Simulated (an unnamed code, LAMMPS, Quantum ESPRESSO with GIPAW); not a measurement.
# From local structure to NMR parameters in Ge5K10O15

The model is a germanate glass of 30 atoms, Ge5K10O15, relaxed by DFT.

| atom | surroundings | mean bond (Å) |
| --- | --- | --- |
| K6 | K[5] | 2.779 |
| K7 | K[5] | 2.754 |
| K8 | K[5] | 2.874 |
| K9 | K[6] | 2.930 |
| K10 | K[6] | 2.987 |
| K11 | K[4] | 2.658 |
| K12 | K[4] | 2.671 |
| K13 | K[5] | 2.793 |
| K14 | K[5] | 2.691 |
| K15 | K[6] | 2.883 |

Estimate the calculated NMR parameters of the sites listed (PBE; shieldings by GIPAW, field gradients by a separate PAW run).

σ_iso holds no macroscopic shape term. C_Q is for 39K.

```csv
atom,σ_iso (ppm),span (ppm),C_Q (MHz),η_Q
K6,1157.2,67.0,-1.22,0.75
K7,1164.8,58.5,-5.67,0.73
K8,1191.8,37.4,-3.24,0.92
K9,1141.3,74.3,3.10,0.84
K10,1177.7,69.9,3.02,0.97
K11,1143.3,104.9,-5.69,0.95
K12,1161.2,67.6,-5.68,0.19
K13,1154.4,68.4,7.43,0.63
K14,1136.5,39.5,4.26,0.67
K15,1158.4,87.6,-4.99,0.63
```

The 39K classes overlap, and bond length explains only part of their spread (correlation with the shift (read from the shieldings) -0.45 over 10 atoms). Over the 5 sites of class K[5], σ_iso rises with the mean bond length, by 2.8 ppm for each 0.01 Å (correlation +0.92; few points, so a rough guide). A cell this small, quenched at 10 K/ps, samples local units but gives no reliable shares of them. Strain and the lack of motion tend to raise the couplings of tetrahedral and modifier sites above measured ones. The response used a single k-point, (¼, ¼, ¼). In tests on three oxide cells of about 25 atoms that left errors of 1 to 3.5 ppm on Si and Al, under 1 ppm on B, Li and H and 5 to 12 ppm on O (r.m.s., against a shifted 2×2×2 mesh); other nuclei were not tested. Spans missed by up to 10 ppm on Si and Al and by tens of ppm on O, so none are given for anions.

Measured cost of this study's runs, whether or not they are used above (PBE, K2GeO3, 30 atoms), on shared hosts:

| program | run | k-mesh | cutoff | hardware | wall time |
| --- | --- | --- | --- | --- | --- |
| unnamed code | SCF and fields at the nuclei | 2×2×2 | 420 eV | 4 threads of Arm Neoverse V1 | 26 s |

Each time is that of one step. Some steps read the files of earlier runs, which need not all be listed here.

[Logs are printed without paths, hosts, clocks, repeated set-up lines and the standing remarks that a program may print on its own settings, such as how far it seeks lower states.]

[Hosts, paths, dates, database ids (printed as entryN), source tags and the programs' standing remarks are cut or masked in the printed files.]

[Where a shifted k mesh is named, it is that of the shielding runs; field gradients and relaxations by the unnamed code can have run on the unshifted mesh.]

[This study's Quantum ESPRESSO runs used a patched development version (8.0dev).]
